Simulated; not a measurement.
**1 ML Fe on Os(0001), hcp site, 2 substrate layers: which magnetic order is lowest**

Does 1 ML Fe on Os(0001), hcp site, 2 substrate layers prefer parallel or opposed moments?

Method: PBE; plane-wave spin-polarised DFT, collinear, PAW, relaxation of atoms; PAW set soft_1.

In doubt: couplings from runs with rigid moments are approximate, which bears on exchange couplings and what follows from them.

## (1) The structure

The cell holds 3 atoms: 2 Os and 1 Fe. Cell: a = 2.734 Å, b = 2.734 Å, c = 18.260 Å, α = 90.0°, β = 90.0°, γ = 120.0°. pseudomorphic film on a typed substrate lattice, hard-sphere layer spacings, unrelaxed, 14 A of vacuum. Vacuum lies along c.

## (2) A first, coarse relaxation

The free atoms are relaxed at fixed cell.

input.yaml reads:

```yaml
crystal:
  lattice:
    - [2.7341, 0.0, 0.0]
    - [-1.36705, 2.3678, 0.0]
    - [0.0, 0.0, 18.25976]
  atoms:
    - { symbol: Os, position: [0.0, 0.0, 0.383357] }
    - { symbol: Os, position: [0.666667, 0.333333, 0.501641] }
    - { symbol: Fe, position: [0.0, 0.0, 0.616643], spin: 2.8 }
magnetization:
  spin_polarized: true
kpoints:
  mp_grid: { grid: [12, 12, 1] }
hamiltonian:
  xc: pbe
  pseudopotentials: { kind: paw, paw: { folder: soft_1 } }
scf:
  occupations: { method: fermi_dirac, width: 0.15 }
  lower_state_search: "off"
relax:
  adjacent_minimum: "off"
  f_tol: 0.05
  max_steps: 40
```

The run is started by

```bash
dft run input.yaml --threads 4 --pin off --max-ram 8192MiB --backend cpu --events-out ev --progress --plain --runs-dir out
```

Numbers of over 12 decimals in the logs are rounded to 6 here.

Output:

```text
Warning: the atoms were moved onto the symmetric positions of the space group found under crystal.symmetry.tolerance 1.0e-5 (fractional; no operation is sought that the atoms, as they stand in a round, miss by more than twice it, and no atom is moved by as much as it), and the run uses the moved positions. Before a round's move an operation carried an atom to 1.82e-6 Å from where it should land, the largest such dist [...]
band count auto-derived: 32 (N_el = 48.0; filled up to band 24; 31 by the electrons, moments and atoms)
Engine: dft, aarch64-unknown-linux-gnu
Pseudopotentials: kind: paw
Pseudopotential: Os, paw, valence charge 16, recommended cutoff 420 eV (normal), soft_1/Os.paw
Pseudopotential: Fe, paw, valence charge 16, recommended cutoff 420 eV (normal), soft_1/Fe.paw
Functional definition: PBE
  parameter kappa = 0.804
  parameter beta = 0.066725
  exchange = pbe_x(kappa = kappa, mu = beta*pi^2/3)
  correlation = pbe_c(beta = beta)
Crystal: 3 atoms, lattice volume = 118.210 Å³
Basis set: ecut = 420 eV, 2311 PW (Γ), exchange–correlation on 40×40×250 points (8 copies of the dense FFT grid, shifted against one another)
Bands: 32, of which v1, the nominal top of the filled ones, is band 24 counted from 1 (23 counted from 0)
Symmetry: 6 space group operations
Space group: P3m1 (ITA 156), of the structure as read, at distance tolerance 4.9e-5 Å
Magnetic group: BNS 156.49 (UNI 1279), of the structure as read, at distance tolerance 4.9e-5 Å
k-points: 19 of 144 (time reversal used)
Non-local potential: Os, projectors of the file, l = 0: 3, l = 1: 2, l = 2: 2, l = 3: 1
Non-local potential: Fe, projectors of the file, l = 0: 3, l = 1: 2, l = 2: 3, l = 3: 1
PAW form: soft (Blöchl's): semilocal exchange-correlation on the pseudo side does not see the compensation charge
PAW one-centre angular grid: Os, 590 points (default); XC on 64 Gauss nodes
PAW one-centre angular grid: Fe, 590 points (default); XC on 64 Gauss nodes
Initial density: superposition of atomic densities (neutral atoms: chi_scale 0, normalization atom)
Starting moments: Σ|m| = 2.8 μB on 1 of 3 sites
Initial wavefunctions: pseudopotential atomic-orbital guess
Functional: x = pbe(κ = 0.804, μ = 0.219515), c = pbe(β = 0.066725)
SCF iter   1: F=—  HF=-27251.385724 eV  |F-HF|=—  |Δ(HF+E_count)|=         —  Δρ=6.93e-2 (↑2.76e-2 ↓6.93e-2)  dr2=4.05e1  dr2_m=8.11e-1  M=1.772 μB ∫|m|=2.037 μB  β_m=0.30  ethr=3.10e-3  ⟨swp⟩=8.3  Hψ=6174  notcnv=0
preconditioner: auto → LDOS  [metal: Δε(μ)=0.008 eV  Ē_g=6.646 eV  σ=0.150 eV  W_gap=0.01  n_scr=12 (ndim 8)  ℏωp=16.7 eV  f_vac=0.556  D(μ)=3.09/eV (n_scr^D=12)]
spin=Collinear: LDOS preconditioning applied to the charge; magnetization (m = ρ↑ − ρ↓) channel mixes plain (no charge-response kernel on spin).
SCF iter   2: F=—  HF=-27250.377848 eV  |F-HF|=—  |Δ(HF+E_count)|=    1.01e0  Δρ=3.64e-2 (↑1.98e-2 ↓3.64e-2)  dr2=1.74e1  dr2_m=1.55e-1  M=1.891 μB ∫|m|=2.269 μB  β_m=0.30  ethr=3.10e-3  ⟨swp⟩=2.6  Hψ=2231  notcnv=0  defer=4
SCF iter   3: F=—  HF=-27249.922906 eV  |F-HF|=—  |Δ(HF+E_count)|=   4.55e-1  Δρ=8.94e-3 (↑8.94e-3 ↓7.23e-3)  dr2=2.50e-1  dr2_m=4.70e-2  M=2.202 μB ∫|m|=2.671 μB  β_m=1.00  ethr=3.10e-3  ⟨swp⟩=3.1  Hψ=2138  notcnv=0  defer=4
SCF iter   4: F=—  HF=-27249.945625 eV  |F-HF|=—  |Δ(HF+E_count)|=   2.27e-2  Δρ=4.74e-3 (↑4.74e-3 ↓4.45e-3)  dr2=2.62e-2  dr2_m=1.87e-2  M=2.216 μB ∫|m|=2.855 μB  β_m=1.00  ethr=5.21e-4  ⟨swp⟩=2.0  Hψ=2187  notcnv=0  defer=4
SCF iter   5: F=—  HF=-27249.954916 eV  |F-HF|=—  |Δ(HF+E_count)|=   9.29e-3  Δρ=3.41e-3 (↑1.66e-3 ↓3.41e-3)  dr2=3.92e-2  dr2_m=5.52e-3  M=2.244 μB ∫|m|=2.953 μB  β_m=1.00  ethr=5.46e-5  ⟨swp⟩=2.2  Hψ=1877  notcnv=0  defer=4
SCF iter   6: F=—  HF=-27249.966715 eV  |F-HF|=—  |Δ(HF+E_count)|=   1.18e-2  Δρ=1.08e-3 (↑1.08e-3 ↓8.81e-4)  dr2=2.49e-2  dr2_m=6.91e-5  M=2.231 μB ∫|m|=2.964 μB  β_m=0.30  ethr=5.46e-5  ⟨swp⟩=1.8  Hψ=1357  notcnv=0  defer=4
Mixer restart at iter 6: flushing history
spin-set hold released at iteration 6 (site moments contracting): the magnetisation degrees of freedom join the quasi-Newton model from the next iteration; the mixer history was flushed
SCF iter   7: F=—  HF=-27249.977984 eV  |F-HF|=—  |Δ(HF+E_count)|=   1.13e-2  Δρ=1.21e-3 (↑1.21e-3 ↓6.81e-4)  dr2=6.24e-3  dr2_m=7.74e-4  M=2.247 μB ∫|m|=2.988 μB  β_m=0.65  ethr=5.18e-5  ⟨swp⟩=1.1  Hψ=1218  notcnv=0  defer=4
SCF iter   8: F=—  HF=-27249.991258 eV  |F-HF|=—  |Δ(HF+E_count)|=   1.33e-2  Δρ=2.37e-3 (↑1.07e-3 ↓2.37e-3)  dr2=1.20e-2  dr2_m=3.11e-3  M=2.295 μB ∫|m|=3.058 μB  β_m=0.82  ethr=1.30e-5  ⟨swp⟩=2.0  Hψ=2060  notcnv=0  defer=4
SCF iter   9: F=—  HF=-27249.993938 eV  |F-HF|=—  |Δ(HF+E_count)|=   2.68e-3  Δρ=1.22e-3 (↑1.22e-3 ↓7.56e-4)  dr2=1.09e-2  dr2_m=3.66e-4  M=2.303 μB ∫|m|=3.079 μB  β_m=0.65  ethr=1.30e-5  ⟨swp⟩=2.1  Hψ=1962  notcnv=0  defer=4
SCF iter  10: F=—  HF=-27249.992107 eV  |F-HF|=—  |Δ(HF+E_count)|=   1.83e-3  Δρ=3.45e-4 (↑3.45e-4 ↓2.52e-4)  dr2=6.22e-4  dr2_m=6.65e-6  M=2.310 μB ∫|m|=3.090 μB  β_m=0.61  ethr=1.30e-5  ⟨swp⟩=2.2  Hψ=2007  notcnv=0  defer=4
SCF iter  11: F=—  HF=-27249.992076 eV  |F-HF|=—  |Δ(HF+E_count)|=   3.12e-5  Δρ=2.01e-4 (↑7.64e-5 ↓2.01e-4)  dr2=1.10e-4  dr2_m=8.43e-6  M=2.306 μB ∫|m|=3.086 μB  β_m=0.62  ethr=1.30e-6  ⟨swp⟩=2.3  Hψ=1797  notcnv=0  defer=4
SCF iter  12: F=-27249.992085 eV  HF=-27249.992088 eV  |F-HF|=3.43e-6  |Δ(HF+E_count)|=   1.24e-5  Δρ=4.62e-5 (↑3.87e-5 ↓4.62e-5)  dr2=1.01e-5  dr2_m=1.49e-6  M=2.307 μB ∫|m|=3.088 μB  ethr=1.30e-7  ⟨swp⟩=3.3  Hψ=4323  notcnv=0
SCF 1 converged in 12 iterations: F = -27249.992085 eV  dr2 = 1.01e-5
[...]
relax step   1: F+E_penalty+E_count = -27249.99208456 eV  Δ(F+E_penalty+E_count) = +0.000e0 eV  max|allowed force component| = 9.782e-1 eV/Å  Δτ_max = 0.0000 Å  (12 SCF iters, dr2 threshold 6.25e-5 eV, accepted)
[...]
relax step   2: F+E_penalty+E_count = -27249.92505575 eV  Δ(F+E_penalty+E_count) = +6.703e-2 eV  max|allowed force component| = 2.110e0 eV/Å  Δτ_max = 0.1435 Å  (8 SCF iters, dr2 threshold 5.98e-5 eV, rejected (line search))
[...]
relax step   4: F+E_penalty+E_count = -27250.03938108 eV  Δ(F+E_penalty+E_count) = -1.953e-3 eV  max|allowed force component| = 4.342e-2 eV/Å  Δτ_max = 0.0078 Å  (6 SCF iters, dr2 threshold 4.40e-6 eV, accepted)
[...]
relax step   5: F+E_penalty+E_count = -27250.03938178 eV  Δ(F+E_penalty+E_count) = -7.000e-7 eV  max|allowed force component| = 4.333e-2 eV/Å  Δτ_max = 0.0000 Å  (2 SCF iters, accepted)
SCF converged after 2 iterations
Magnetization: 2.2161 μB (25.1080 up, 22.8920 down)
Absolute magnetization: 2.9862 μB (∫|ρ↑−ρ↓|, with the PAW one-centre terms)
Spin contamination: 0.4178 ħ² per cell (⟨S²⟩ above its minimum at these occupations)
Per-site moments (μB) at R_I (Å): [(-0.150206, 1.079520), (-0.133563, 1.067405), (2.524444, 1.067405)]
Free energy (F): -27250.039382 eV
Harris-Foulkes:  -27250.039382 eV  (|F-HF|=8.62e-8)
Internal energy: -27249.759585 eV  (E = F + TS)
E sigma→0 (E₀):  -27249.899483 eV
Entropy (-TS):   -0.279797 eV (-93.266 meV/atom)
Fermi energy:    4.803228 eV
--- Per-component energies (eV) ---
  E_band       = -1231.425994
  E_kinetic    = 1307.479587
  E_local      = -48348.177620  (includes V_loc(G=0)·N_el)
  E_nonlocal   = 686.023428
  E_hartree    = 23289.643854
  E_xc         = -574.026538
  E_vxc        = -628.648309  (∫ρ·V_xc dr)
  E_paw        = -19477.927893  (= ΣΔE_a)
  E_vpaw       = -827.367411  (= ΣTr[D̂ρ^β])
  E_aug_tail   = -0.000108  (compensation charges beyond the density's cutoff)
  E_ewald      = 15867.225704
  E_smearing   = -0.279797  (= −TS)
  E_closure    = 0.000000  (closes the sum)
  Σ components = -27250.039382   (vs F -27250.039382, Δ=0.00e0)
--- Forces (eV/Å), atoms counted from 1 ---
  atom   1  Os     0.00000000     0.00000000    -0.00614120
  atom   2  Os     0.00000000    -0.00000000     0.04334235
  atom   3  Fe     0.00000000    -0.00000000    -0.03715244
  max |Σ_I F_I| component: 4.87e-5 eV/Å
--- Relaxed structure (5 steps of the walk, 4 accepted, 0 SCFs on fresh bases) ---
  F+E_penalty+E_count = -27250.03938178 eV   max|allowed force component| = 4.333e-2 eV/Å
  atoms:
    - { symbol: Os, position: [2.1437154271034398e-17, 1.2335830501787004e-17, 0.386907] }
    - { symbol: Os, position: [0.666667, 0.333333, 0.501221] }
    - { symbol: Fe, position: [1.9785891683793142e-17, 1.2335830501787007e-17, 0.613512] }
```

Run time: 24 s. Hardware: 4 threads of Arm Neoverse N1, shared host; peak memory 0.45 GiB; 92 s of CPU time.

Step by step:

```
step  energy less that of the first step (eV)  largest force component (eV/Å)
   1                                   0.0000                          0.9782
   2                                   0.0670                          2.1100
   3                                  -0.0453                          0.2653
   4                                  -0.0473                          0.0434
   5                                  -0.0473                          0.0433
```

Relaxation step 2 was tried and not accepted.

The run keeps the 6 symmetry operations that it works with, so distortions that break them were not tested.

The atoms that moved most (Å):

```
atom     dx     dy      dz  length
 Os1  0.000  0.000   0.065   0.065
 Fe3  0.000  0.000  -0.057   0.057
 Os2  0.000  0.000  -0.008   0.008
```

The relaxed structure:

```xyz
3
Lattice="2.7341 0.0000 0.0000 -1.3670 2.3678 0.0000 0.0000 0.0000 18.2598" Properties=species:S:1:pos:R:3
Os    0.0000    0.0000    7.0648
Os    1.3670    0.7893    9.1522
Fe    0.0000    0.0000   11.2026
```

The relaxation ends 16 meV an atom lower, with a largest force component of 0.043 eV/Å.

## (3) Relaxing the structure

The relaxation goes on from the geometry reached so far.

input.yaml, the sections that differ from step 2:

```yaml
crystal:
  lattice:
    - [2.73409997, 0.0, 0.0]
    - [-1.36704998, 2.36780003, 0.0]
    - [0.0, 0.0, 18.25976]
  atoms:
    - { symbol: Os, position: [0.0, 0.0, 0.38690732] }
    - { symbol: Os, position: [0.66666667, 0.33333333, 0.50122143] }
    - { symbol: Fe, position: [0.0, 0.0, 0.61351225], spin: 2.8 }
kpoints:
  mp_grid: { grid: [18, 18, 1] }
relax:
  adjacent_minimum: "off"
  f_tol: 0.01
  max_steps: 60
# magnetization, hamiltonian, scf: as in step 2
```

Output:

```text
[...]
Crystal: 3 atoms, lattice volume = 118.210 Å³
Basis set: ecut = 420 eV, 2311 PW (Γ), exchange–correlation on 40×40×250 points (8 copies of the dense FFT grid, shifted against one another)
Bands: 32, of which v1, the nominal top of the filled ones, is band 24 counted from 1 (23 counted from 0)
Symmetry: 6 space group operations
[...]
k-points: 37 of 324 (time reversal used)
[...]
Starting moments: Σ|m| = 2.8 μB on 1 of 3 sites
[...]
SCF iter   1: F=—  HF=-27251.496755 eV  |F-HF|=—  |Δ(HF+E_count)|=         —  Δρ=6.94e-2 (↑2.71e-2 ↓6.94e-2)  dr2=3.93e1  dr2_m=8.47e-1  M=1.748 μB ∫|m|=2.032 μB  β_m=0.30  ethr=3.10e-3  ⟨swp⟩=8.5  Hψ=12196  notcnv=0
[...]
SCF iter  13: F=-27250.039255 eV  HF=-27250.039256 eV  |F-HF|=5.68e-7  |Δ(HF+E_count)|=   1.17e-6  Δρ=1.58e-5 (↑1.04e-5 ↓1.58e-5)  dr2=1.32e-6  dr2_m=1.49e-7  M=2.228 μB ∫|m|=2.972 μB  ethr=5.21e-9  ⟨swp⟩=4.8  Hψ=7559  notcnv=0
SCF 1 converged in 13 iterations: F = -27250.039255 eV  dr2 = 1.32e-6
[...]
relax step   1: F+E_penalty+E_count = -27250.03925499 eV  Δ(F+E_penalty+E_count) = +0.000e0 eV  max|allowed force component| = 3.284e-2 eV/Å  Δτ_max = 0.0000 Å  (13 SCF iters, dr2 threshold 2.50e-6 eV, accepted)
[...]
relax step   2: F+E_penalty+E_count = -27250.03933974 eV  Δ(F+E_penalty+E_count) = -8.476e-5 eV  max|allowed force component| = 2.859e-2 eV/Å  Δτ_max = 0.0033 Å  (8 SCF iters, accepted)
[...]
relax step   3: F+E_penalty+E_count = -27250.03936484 eV  Δ(F+E_penalty+E_count) = -2.510e-5 eV  max|allowed force component| = 7.804e-3 eV/Å  Δτ_max = 0.0010 Å  (7 SCF iters, accepted)
SCF converged after 7 iterations
Magnetization: 2.2157 μB (25.1079 up, 22.8921 down)
Absolute magnetization: 2.9601 μB (∫|ρ↑−ρ↓|, with the PAW one-centre terms)
[...]
Per-site moments (μB) at R_I (Å): [(-0.140555, 1.079379), (-0.129540, 1.065403), (2.511173, 1.065403)]
Free energy (F): -27250.039365 eV
[...]
Internal energy: -27249.760156 eV  (E = F + TS)
E sigma→0 (E₀):  -27249.899761 eV
Entropy (-TS):   -0.279209 eV (-93.070 meV/atom)
Fermi energy:    4.805326 eV
[...]
--- Forces (eV/Å), atoms counted from 1 ---
  atom   1  Os    -0.00000000     0.00000000    -0.00580757
  atom   2  Os     0.00000000    -0.00000000     0.00779872
  atom   3  Fe     0.00000000    -0.00000000    -0.00200579
  max |Σ_I F_I| component: 1.46e-5 eV/Å
--- Relaxed structure (3 steps of the walk, 3 accepted, 0 SCFs on fresh bases) ---
  F+E_penalty+E_count = -27250.03936484 eV   max|allowed force component| = 7.804e-3 eV/Å
  atoms:
    - { symbol: Os, position: [2.0654245758365718e-17, -6.167905696945899e-17, 0.387035] }
    - { symbol: Os, position: [0.666667, 0.333333, 0.501325] }
    - { symbol: Fe, position: [2.038800024414071e-17, -6.167905696978359e-17, 0.613281] }
```

The job ended after 30 s (4 threads; peak memory 0.53 GiB; 1.9 min of CPU time).

No atom moved by 0.005 Å in the relaxation.

## (4) Start 1: ferro +

The first start has every moment pointing the same way.

input.yaml, the sections that differ from step 3:

```yaml
crystal:
  lattice:
    - [2.73409997, 0.0, 0.0]
    - [-1.36704998, 2.36780003, 0.0]
    - [0.0, 0.0, 18.25976]
  atoms:
    - { symbol: Os, position: [0.0, 0.0, 0.38703485] }
    - { symbol: Os, position: [0.66666667, 0.33333333, 0.50132545] }
    - { symbol: Fe, position: [0.0, 0.0, 0.6132807], spin: 2.8 }
checkpoint:
  write: ground.run
  compress: false
  write_wavefunctions: false
  write_every: 100000
# magnetization, kpoints, hamiltonian, scf: as in step 3
# relax: removed
```

Output:

```text
[...]
Crystal: 3 atoms, lattice volume = 118.210 Å³
Basis set: ecut = 420 eV, 2311 PW (Γ)
Bands: 32, of which v1, the nominal top of the filled ones, is band 24 counted from 1 (23 counted from 0)
Symmetry: 6 space group operations
[...]
k-points: 37 of 324 (time reversal used)
[...]
Starting moments: Σ|m| = 2.8 μB on 1 of 3 sites
[...]
SCF iter   1: F=—  HF=-27251.503972 eV  |F-HF|=—  |Δ(HF+E_count)|=         —  Δρ=6.96e-2 (↑2.70e-2 ↓6.96e-2)  dr2=3.95e1  dr2_m=8.55e-1  M=1.744 μB ∫|m|=2.029 μB  β_m=0.30  ethr=3.10e-3  ⟨swp⟩=8.4  Hψ=12200  notcnv=0
[...]
SCF iter  15: F=-27250.039375 eV  HF=-27250.039375 eV  |F-HF|=2.54e-8  |Δ(HF+E_count)|=   4.45e-9  Δρ=2.56e-6 (↑2.56e-6 ↓1.54e-6)  dr2=2.88e-8  dr2_m=1.17e-9  M=2.216 μB ∫|m|=2.959 μB  ethr=2.08e-10  ⟨swp⟩=1.8  Hψ=6304  notcnv=0
SCF 1 converged in 15 iterations: F = -27250.039375 eV  dr2 = 2.88e-8
[...]
SCF converged after 15 iterations
Magnetization: 2.2157 μB (25.1079 up, 22.8921 down)
Absolute magnetization: 2.9600 μB (∫|ρ↑−ρ↓|, with the PAW one-centre terms)
[...]
Per-site moments (μB) at R_I (Å): [(-0.140536, 1.079379), (-0.129531, 1.065403), (2.511121, 1.065403)]
Free energy (F): -27250.039375 eV
[...]
Internal energy: -27249.760169 eV  (E = F + TS)
E sigma→0 (E₀):  -27249.899772 eV
Entropy (-TS):   -0.279206 eV (-93.069 meV/atom)
Fermi energy:    4.805373 eV
[...]
```

It took 16 s on 4 threads; peak memory 0.48 GiB.

Site moment by atom:

```
atom  site moment (μB)
 Os1             -0.14
 Os2             -0.13
 Fe3              2.51
```

The run ends ferromagnetic, with moments up to 2.51 μB.

## (5) Run 2 (antiferro q=(0,1/2,0) +−)

Wavevectors q are in fractions of the reciprocal vectors of the first cell as typed.

Now an order with opposed moments, at the same cutoff and smearing.

The cell is doubled to 6 atoms to hold this order.

input.yaml, the sections that differ from step 4:

```yaml
crystal:
  lattice:
    - [2.73409997, 0.0, 0.0]
    - [-2.73409996, 4.73560006, 0.0]
    - [0.0, 0.0, 18.25976]
  atoms:
    - { symbol: Os, position: [0.0, 0.0, 0.38703485] }
    - { symbol: Os, position: [0.0, 0.5, 0.38703485] }
    - { symbol: Os, position: [0.66666667, 0.166666665, 0.50132545] }
    - { symbol: Os, position: [0.66666667, 0.666666665, 0.50132545] }
    - { symbol: Fe, position: [0.0, 0.0, 0.6132807], spin: 2.8 }
    - { symbol: Fe, position: [0.0, 0.5, 0.6132807], spin: -2.8 }
kpoints:
  mp_grid: { grid: [18, 9, 1] }
# magnetization, hamiltonian, scf, checkpoint: as in step 4
```

Output:

```text
[...]
Crystal: 6 atoms, lattice volume = 236.420 Å³
Basis set: ecut = 420 eV, 4603 PW (Γ)
Bands: 63, of which v1, the nominal top of the filled ones, is band 48 counted from 1 (47 counted from 0)
Symmetry: 2 space group operations
[...]
k-points: 50 of 162 (time reversal used)
[...]
Starting moments: Σ|m| = 5.6 μB on 2 of 6 sites
Starting magnetic order: antiferromagnet; a translation exchanges its spin sublattices: spin-degenerate at every k-point
[...]
SCF iter   1: F=—  HF=-54502.855851 eV  |F-HF|=—  |Δ(HF+E_count)|=         —  Δρ=5.24e-2 (↑5.24e-2 ↓5.24e-2)  dr2=7.16e1  dr2_m=1.94e0  M=0.000 μB ∫|m|=4.006 μB  β_m=0.30  ethr=3.10e-3  ⟨swp⟩=9.2  Hψ=15424  notcnv=0  defer=12
[...]
SCF iter  16: F=-54500.229688 eV  HF=-54500.229688 eV  |F-HF|=9.29e-8  |Δ(HF+E_count)|=   2.02e-8  Δρ=2.36e-6 (↑2.35e-6 ↓2.36e-6)  dr2=9.67e-8  dr2_m=1.95e-9  M=0.000 μB ∫|m|=5.652 μB  ethr=1.04e-10  ⟨swp⟩=2.9  Hψ=6400  notcnv=0
SCF 1 converged in 16 iterations: F = -54500.229688 eV  dr2 = 9.67e-8
[...]
SCF converged after 16 iterations
Magnetization: 0.0000 μB (48.0000 up, 48.0000 down)
Absolute magnetization: 5.6628 μB (∫|ρ↑−ρ↓|, with the PAW one-centre terms)
[...]
Per-site moments (μB) at R_I (Å): [(0.062526, 1.079379), (-0.062526, 1.079379), (-0.012704, 1.065403), (0.012704, 1.065403), (2.472483, 1.065403), (-2.472483, 1.065403)]
Free energy (F): -54500.229688 eV
[...]
Internal energy: -54499.735513 eV  (E = F + TS)
E sigma→0 (E₀):  -54499.982601 eV
Entropy (-TS):   -0.494176 eV (-82.363 meV/atom)
Fermi energy:    4.786809 eV
[...]
```

Run time: 41 s. Hardware: 4 threads; peak memory 1.1 GiB.

Site moment by atom:

```
atom  site moment (μB)
 Os1              0.06
 Os2             -0.06
 Os3             -0.01
 Os4              0.01
 Fe5              2.47
 Fe6             -2.47
```

The run ends antiferromagnetic, with moments up to 2.47 μB, 25.2 meV an atom below the first run in free energy.

## (6) Energies of the orders

Lowest of the starts tried; no proof of the ground state. Ranking, by row:

```
             typed order        final state  order kept  energy over the lowest (meV an atom)  energy (meV a magnetic atom)  largest moment (μB)  net moment (μB a cell)  atoms
antiferro q=(0,1/2,0) +-  antiferromagnetic         yes                                     0                             0                2.472                       0      6
                 ferro +      ferromagnetic         yes                                 25.16                         75.47                2.511                   2.216      3
```

## (7) Summary of results

| Property | Result |
| --- | --- |
| lowest state found | antiferromagnetic (typed antiferro q=(0,1/2,0) +−) |
| largest site moment in that state | 2.47 μB |
| net moment a cell in that state | 0 μB |
| next state | ferromagnetic, 75.5 meV a magnetic atom higher |

In words: Of the runs that finished, the antiferromagnetic state from the start «antiferro q=(0,1/2,0) +−» lies lowest, with moments up to 2.47 μB, 75 meV a magnetic atom below the next, a ferromagnetic state. The moments on Fe change by no more than 2 % between the orders, so they keep their size. A coupling run on the lowest state with moments reads a negative rotation (-19 meV a cell at q = (0.29, -0.29, 0.00) of its cell, a point of a coarse mesh), so another order, collinear or not, may lie lower; for orders in the ranking the self-consistent energies outweigh this reading. These are free energies at a smearing of 0.15 eV.

Caveats: Only free energies at a smearing of 0.15 eV are compared; with states at the Fermi level the differences shift at zero width. Only the starts of this study were tried; further patterns, canted and longer-period orders are not in the ranking. The program's own search for lower states was off in the run that this rests on.

[Logs and program files are shortened in this print: banners, set-up blocks, solver, clock and traceback lines can be left out without a mark of their own.]

[Logs are printed without paths, hosts, clocks, repeated set-up lines and the standing remarks that a program may print on its own settings, such as how far it seeks lower states.]

[Hosts, paths, dates, database ids (printed as entryN), source tags and the programs' standing remarks are cut or masked in the printed files.]

[Where a cell is said to come from a database of computed structures, the database is the Materials Project.]
